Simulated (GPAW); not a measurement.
# Collinear magnetic orders of Fe2 V8 Fe2 001 with GPAW, part 2 of 2

Does Fe2 V8 Fe2 001 prefer parallel or opposed moments, or none?

GPAW 26.7.0; PBE; plane waves with GPAW's PAW setups, scalar-relativistic.

So far. Step 2 (Start 1: ferro ++++): After 83 cycles the largest moment stands at 2.94 μB.

## 3. Order 2, typed as antiferro ++--

An opposed order shows whether the pairs that it reverses prefer unlike signs.

Input file order2.py:

```python
import json
import numpy as np
from ase import Atoms
from ase.parallel import paropen, parprint
from gpaw import GPAW

atoms = Atoms(['Fe', 'Fe', 'V', 'V', 'V', 'V', 'V', 'V', 'V', 'V', 'Fe', 'Fe'],
    cell=[[3.024, 0.0, 0.0],
         [0.0, 3.024, 0.0],
         [0.0, 0.0, 27.9701]],
    scaled_positions=[[0.0, 0.0, 0.214515],
         [0.5, 0.5, 0.260649],
         [0.0, 0.0, 0.310752],
         [0.5, 0.5, 0.364823],
         [0.0, 0.0, 0.418894],
         [0.5, 0.5, 0.472965],
         [0.0, 0.0, 0.527035],
         [0.5, 0.5, 0.581106],
         [0.0, 0.0, 0.635177],
         [0.5, 0.5, 0.689248],
         [0.0, 0.0, 0.739351],
         [0.5, 0.5, 0.785485]],
    pbc=True,
    magmoms=[2.6, 2.6, 0.0, 0.0, 0.0, 0.0, 0.0, 0.0, 0.0, 0.0, -2.6, -2.6])
atoms.calc = GPAW(mode={'name': 'pw', 'ecut': 450},
    xc='PBE',
    kpts={'size': (20, 20, 1), 'gamma': True},
    occupations={'name': 'fermi-dirac', 'width': 0.05},
    convergence={'density': 1e-05, 'energy': 1e-05},
    maxiter=250,
    mixer={'name': 'pulay', 'beta': 0.03, 'nmaxold': 8, 'weight': 100},
    symmetry={'tolerance': 1e-4},
    txt='order2.txt')
e = atoms.get_potential_energy(force_consistent=True)
res = {'free_energy': e, 'energy_sigma0': atoms.get_potential_energy(), 'fermi_energy': atoms.calc.get_fermi_level()}
res['moments'] = atoms.get_magnetic_moments().tolist()
res['total'] = atoms.get_magnetic_moment()
parprint('site moments (muB):', np.round(res['moments'], 3))
parprint(f"total moment: {res['total']:.3f} muB")
parprint(f'free energy: {e:.6f} eV')
atoms.calc.write('order2.gpw')
with paropen('results.json', 'w') as f:
    json.dump(res, f)
```

Run with:

```console
OMP_NUM_THREADS=1 mpirun -n 8 gpaw python order2.py > order2.log
```

Numbers of over 12 decimals in the logs are rounded to 6 here.

The log of the run:

```text
site moments (muB): [ 2.944  1.969 -0.46  -0.018 -0.012 -0.013  0.013  0.012  0.018  0.46
 -1.969 -2.944]
total moment: -0.000 muB
free energy: -101.619755 eV

--- order2.txt ---
Input parameters:
  mode=PW(ecut=450),
  convergence={'density': 1e-05, 'energy': 1e-05},
  kpts=MonkhorstPack(size=(20, 20, 1), gamma=True),
  maxiter=250,
  mixer=Pulay(name='pulay', nmaxold=8, beta=0.03, weight=100, sigma=0.015, g_ss=None),
  occupations=Occupations(name='fermi-dirac', width=0.05),
  symmetry=Symmetry(tolerance=0.0001),
  xc=XC(name='PBE')

Diagonalizing LCAO Hamiltonian
Converting LCAO to pw mode
   .------.
  /|      |
 * |      |
 | |      |
 | |      |
 | |      |
 | |      |
 | |      |
 | | Fe   |
 | |      |
 | |      |
 Fe|      |
 | | V    |
 | |      |
 V |      |
 | | V    |
 | |      |
 | |      |
 V |      |
 | | V    |
 | |      |
 | |      |
 V |      |
 | | V    |
 | |      |
 V |      |
 | | Fe   |
 | |      |
 | |      |
 Fe|      |
 | |      |
 | |      |
 | |      |
 | |      |
 | .------.
 |/      /
 *------*

Atoms  # Å, Bohr magnetons
|    | symbol |        x |        y |         z |    initial magnetic moments |
|----|--------|----------|----------|-----------|-----------------------------|
|  0 |     Fe | 0.000000 | 0.000000 |  6.000006 | ( 0.0000,  0.0000,  2.6000) |
|  1 |     Fe | 1.512000 | 1.512000 |  7.290379 | ( 0.0000,  0.0000,  2.6000) |
|  2 |      V | 0.000000 | 0.000000 |  8.691765 | ( 0.0000,  0.0000,  0.0000) |
|  3 |      V | 1.512000 | 1.512000 | 10.204136 | ( 0.0000,  0.0000,  0.0000) |
|  4 |      V | 0.000000 | 0.000000 | 11.716507 | ( 0.0000,  0.0000,  0.0000) |
|  5 |      V | 1.512000 | 1.512000 | 13.228878 | ( 0.0000,  0.0000,  0.0000) |
|  6 |      V | 0.000000 | 0.000000 | 14.741222 | ( 0.0000,  0.0000,  0.0000) |
|  7 |      V | 1.512000 | 1.512000 | 16.253593 | ( 0.0000,  0.0000,  0.0000) |
|  8 |      V | 0.000000 | 0.000000 | 17.765964 | ( 0.0000,  0.0000,  0.0000) |
|  9 |      V | 1.512000 | 1.512000 | 19.278335 | ( 0.0000,  0.0000,  0.0000) |
| 10 |     Fe | 0.000000 | 0.000000 | 20.679721 | ( 0.0000,  0.0000, -2.6000) |
| 11 |     Fe | 1.512000 | 1.512000 | 21.970094 | ( 0.0000,  0.0000, -2.6000) |

Unit cell  # Å
| periodic |        x |        y |         z |   lengths |    angles |
|----------|----------|----------|-----------|-----------|-----------|
|      yes | 3.024000 | 0.000000 |  0.000000 |  3.024000 | 90.000000 |
|      yes | 0.000000 | 3.024000 |  0.000000 |  3.024000 | 90.000000 |
|      yes | 0.000000 | 0.000000 | 27.970100 | 27.970100 | 90.000000 |

Number of symmetries: 8

BZ-sampling:
  Number of BZ points: 400
  Number of IBZ points: 66

  Monkhorst-Pack size: [20, 20, 1]
  Monkhorst-Pack shift: [0.025, 0.025, 0.0]

Plane wave coefficients: 5616
Cutoff: 450.000000 eV

Spin-components: 2 (collinear spins)
Bands:           86
Projectors:      72
Spin-degeneracy: 1
Datatype:        complex128

Parallelization:
  kpt:    8
  domain: 1
  band:   1

Density:
  Valence electrons: 136.0
  Components: 2
  Grid points: [ 15  15 140]
  Charge: 0.0  # |e|

Potential:
  Grid points: [ 15  15 140]

[... setups left out ...]
Reference energy: -345041.782897  # eV

eigensolver:
  PPCG
  Converge bands: occupied
  niter=2

density mixing:
  Pulay-Mixer
  Linear mixing parameters: 0.03
  Old densities: 8
  Fourier metric: weight=100, sigma=0.015

occupation numbers:
  Fermi-Dirac:
    width: 0.0500  # eV

poisson solver:
  ecut: 3600.000000  # eV

xc functional:
  name: PBE with 2 nearest neighbor stencil

convergence criteria:
- Maximum integral of absolute [dens]ity change: 1e-05 electrons / valence electron
- Maximum [total energy] change in last 3 cyles: 1e-05 eV / valence electron
- Maximum integral of absolute [eigenst]ate change: 4e-08 eV^2 / valence electron
maximum number of iterations: 250

SCF iterations
|iter     |      energy | eigst |  dens |  magmom |
|---------|-------------|-------|-------|---------|
|iter:   1|       0s | -116.491150 | +0.73 |       |  -0.0000|
|iter:   2|      15s | -158.937358 | +1.03 | -0.87 |  +0.0001|
|iter:   3|      29s | -105.090709 | +0.39 | -0.56 |  +0.0000|
|iter:   4|      44s | -104.183690 | -0.19 | -0.93 |  +0.0001|
|iter:   5|      58s | -103.996673 | -0.83 | -1.05 |  +0.0004|
|iter:   6|      73s | -103.757233 | -1.13 | -1.08 |  -0.0024|
|iter:   7|      87s | -102.725449 | -0.65 | -1.11 |  +0.0012|
|iter:   8|     102s | -101.463893 | -1.39 | -1.16 |  +0.0017|
|iter:   9|     116s | -102.493722 | -0.86 | -1.28 |  +0.0045|
|iter:  10|     131s | -101.141400 | -1.26 | -1.17 |  +0.0031|
[... 66 iterations left out ...]
|iter:  77|    1080s | -101.551216c| -7.72c| -4.62 |  -0.0000|
|iter:  78|    1094s | -101.551215c| -7.14 | -4.70 |  -0.0000|
|iter:  79|    1109s | -101.551216c| -7.88c| -4.74 |  -0.0000|
|iter:  80|    1116s | -101.551215c| -7.80c| -4.76 |  -0.0000|
|iter:  81|    1123s | -101.551216c| -7.94c| -4.79 |  -0.0000|
|iter:  82|    1130s | -101.551217c| -8.04c| -4.87 |  -0.0000|
|iter:  83|    1137s | -101.551217c| -8.23c| -4.90 |  -0.0000|
|iter:  84|    1144s | -101.551217c| -8.05c| -4.93 |  -0.0000|
|iter:  85|    1150s | -101.551218c| -8.23c| -4.95 |  -0.0000|
|iter:  86|    1157s | -101.551218c| -7.90c| -5.00c|  -0.0000|

Converged in 86 steps
Energy contributions relative to reference atoms: (reference = -345041.782897)

Energy contributions:
  Kinetic:          -3.569225
  Coulomb:          -2.325245
  Zero:              1.681337
  External:          0.000000
  Xc:              -97.269546
  Entropy:          -0.137075
  Spinorbit:         0.000000
  ----------------------------
  Free energy:    -101.619755
  Extrapolated:   -101.551218

dipole moment: (-44.061458, -44.061458, -0.000551)  # |e|*Ang

Total magnetic moment: (0.000000, 0.000000, -0.000008)

Local magnetic moments
|        x |        y |         z |
|----------|----------|-----------|
| 0.000000 | 0.000000 |  2.944362 |  # Fe   0
| 0.000000 | 0.000000 |  1.969127 |  # Fe   1
| 0.000000 | 0.000000 | -0.460450 |  # V    2
| 0.000000 | 0.000000 | -0.018356 |  # V    3
| 0.000000 | 0.000000 | -0.011964 |  # V    4
| 0.000000 | 0.000000 | -0.012715 |  # V    5
| 0.000000 | 0.000000 |  0.012718 |  # V    6
| 0.000000 | 0.000000 |  0.011965 |  # V    7
| 0.000000 | 0.000000 |  0.018346 |  # V    8
| 0.000000 | 0.000000 |  0.460446 |  # V    9
| 0.000000 | 0.000000 | -1.969120 |  # Fe  10
| 0.000000 | 0.000000 | -2.944360 |  # Fe  11

Fermi level: 4.473
Eigenvalues  # (at kpt = [-0.000, -0.000, 0.000])
| band index |      eig [eV] | occ [0-1] |      eig [eV] | occ [0-1] |
|------------|---------------|-----------|---------------|-----------|
|          0 |       -59.745 |     1.000 |       -59.745 |     1.000 |
|        ... |               |           |               |           |
|         54 |         3.028 |     1.000 |         3.028 |     1.000 |
|         55 |         3.029 |     1.000 |         3.029 |     1.000 |
|         56 |         3.549 |     1.000 |         3.549 |     1.000 |
|         57 |         3.664 |     1.000 |         3.664 |     1.000 |
|         58 |         4.009 |     1.000 |         4.009 |     1.000 |
|         59 |         4.214 |     0.994 |         4.214 |     0.994 |
|         60 |         4.214 |     0.994 |         4.214 |     0.994 |
|         61 |         4.390 |     0.841 |         4.390 |     0.841 |
|         62 |         4.522 |     0.272 |         4.522 |     0.272 |
|         63 |         4.522 |     0.272 |         4.522 |     0.272 |
|         64 |         4.688 |     0.013 |         4.688 |     0.013 |
|         65 |         4.866 |     0.000 |         4.866 |     0.000 |
|         66 |         4.866 |     0.000 |         4.866 |     0.000 |
|         67 |         4.877 |     0.000 |         4.877 |     0.000 |
|         68 |         4.877 |     0.000 |         4.877 |     0.000 |
|         69 |         4.964 |     0.000 |         4.964 |     0.000 |
|        ... |               |           |               |           |
|         85 |         6.685 |     0.000 |         6.330 |     0.000 |

No gap
No difference between direct/indirect transitions
```

It took 20 min on 8 MPI ranks of Arm Neoverse V1, shared host; peak memory 3.3 GiB; 2.6 h of CPU time.

Spin moment in the augmentation sphere by atom:

```tsv
atom	spin moment in the augmentation sphere (μB)
Fe1	2.94
Fe2	1.97
V3	-0.46
V4	-0.02
V5	-0.01
V6	-0.01
V7	0.01
V8	0.01
V9	0.02
V10	0.46
Fe11	-1.97
Fe12	-2.94
```

Numbers from this step:

```yaml
magnetization: 0 μB
final_state: antiferromagnetic
```

It lies level with the first start, and its largest moment is 2.94 μB against 2.94 μB.

## 4. Order 3, typed as no spin polarisation

This run holds no moments, which gives a state to set the others against.

nospin.py is the script of step 3 with these lines changed:

```diff
@@ -22,4 +22,3 @@
          [0.5, 0.5, 0.785485]],
-    pbc=True,
-    magmoms=[2.6, 2.6, 0.0, 0.0, 0.0, 0.0, 0.0, 0.0, 0.0, 0.0, -2.6, -2.6])
+    pbc=True)
 atoms.calc = GPAW(mode={'name': 'pw', 'ecut': 450},
@@ -32,11 +31,7 @@
     symmetry={'tolerance': 1e-4},
-    txt='order2.txt')
+    txt='nospin.txt')
 e = atoms.get_potential_energy(force_consistent=True)
 res = {'free_energy': e, 'energy_sigma0': atoms.get_potential_energy(), 'fermi_energy': atoms.calc.get_fermi_level()}
-res['moments'] = atoms.get_magnetic_moments().tolist()
-res['total'] = atoms.get_magnetic_moment()
-parprint('site moments (muB):', np.round(res['moments'], 3))
-parprint(f"total moment: {res['total']:.3f} muB")
 parprint(f'free energy: {e:.6f} eV')
-atoms.calc.write('order2.gpw')
+atoms.calc.write('nospin.gpw')
 with paropen('results.json', 'w') as f:
```

Run with:

```console
OMP_NUM_THREADS=1 mpirun -n 8 gpaw python nospin.py > nospin.log
```

The log of the run:

```text
free energy: -99.205367 eV

--- nospin.txt ---
Input parameters:
  mode=PW(ecut=450),
  convergence={'density': 1e-05, 'energy': 1e-05},
  kpts=MonkhorstPack(size=(20, 20, 1), gamma=True),
  maxiter=250,
  mixer=Pulay(name='pulay', nmaxold=8, beta=0.03, weight=100, sigma=0.015, g_ss=None),
  occupations=Occupations(name='fermi-dirac', width=0.05),
  symmetry=Symmetry(tolerance=0.0001),
  xc=XC(name='PBE')

[...]
|        ... |               |           |
|         56 |         3.438 |     2.000 |
|         57 |         3.786 |     1.999 |
|         58 |         3.786 |     1.999 |
|         59 |         3.786 |     1.999 |
[...]
|         69 |         4.521 |     0.001 |
|         70 |         4.521 |     0.001 |
|         71 |         4.599 |     0.000 |
|        ... |               |           |
|         85 |         5.938 |     0.000 |

No gap
No difference between direct/indirect transitions

[key lines of the parts left out:]
Free energy:     -99.205367
Converged in 53 steps
dipole moment: (-44.088210, -44.088210, -0.000550)  # |e|*Ang
Fermi level: 4.148
```

The job ended after 6.5 min (8 MPI ranks; peak memory 2.7 GiB; 52 min of CPU time).

Read from the output:

```
final state : non-magnetic (no spin polarisation)
```

It lies 604 meV a seeded atom over the first start.

## 5. The states side by side

These are free energies at a smearing of 0.05 eV, so its entropy term is in the differences. They are divided by the number of seeded atoms, so that cells of unlike size compare.

Orders:

```tsv
start	final state	typed order kept	energy over the lowest (meV a seeded atom)	largest site moment (μB)	net moment (μB a primitive cell)	mesh matched	CPU time (s)
ferro ++++	ferrimagnetic	yes	0	2.942	8.85	yes	9381
antiferro ++--	antiferromagnetic	yes	0.04506	2.944	0	yes	9468
no spin polarisation	non-magnetic	-	603.6	0	0	yes	3128
```

## 6. Outcome

- lowest state found: ferrimagnetic (typed ferro ++++)
- largest site moment: 2.94 μB
- next state: antiferromagnetic, 0.0451 meV a seeded atom higher
- energy gained by spin polarisation: 604 meV a seeded atom

In words: The lowest state found is ferrimagnetic, reached from the start ferro ++++, with moments up to 2.94 μB. The two lowest states lie so close that the mesh, the functional or spin–orbit coupling could swap them. This is the lowest of 3 finished starts, no proof of the ground state.

[Logs and program files are shortened in this print: banners, set-up blocks, solver, clock and traceback lines can be left out without a mark of their own.]

[Logs are printed without paths, hosts, clocks, repeated set-up lines and the standing remarks that a program may print on its own settings, such as how far it seeks lower states.]

[Hosts, paths, dates, database ids (printed as entryN), source tags and the programs' standing remarks are cut or masked in the printed files.]

[Where a cell is said to come from a database of computed structures, the database is the Materials Project.]
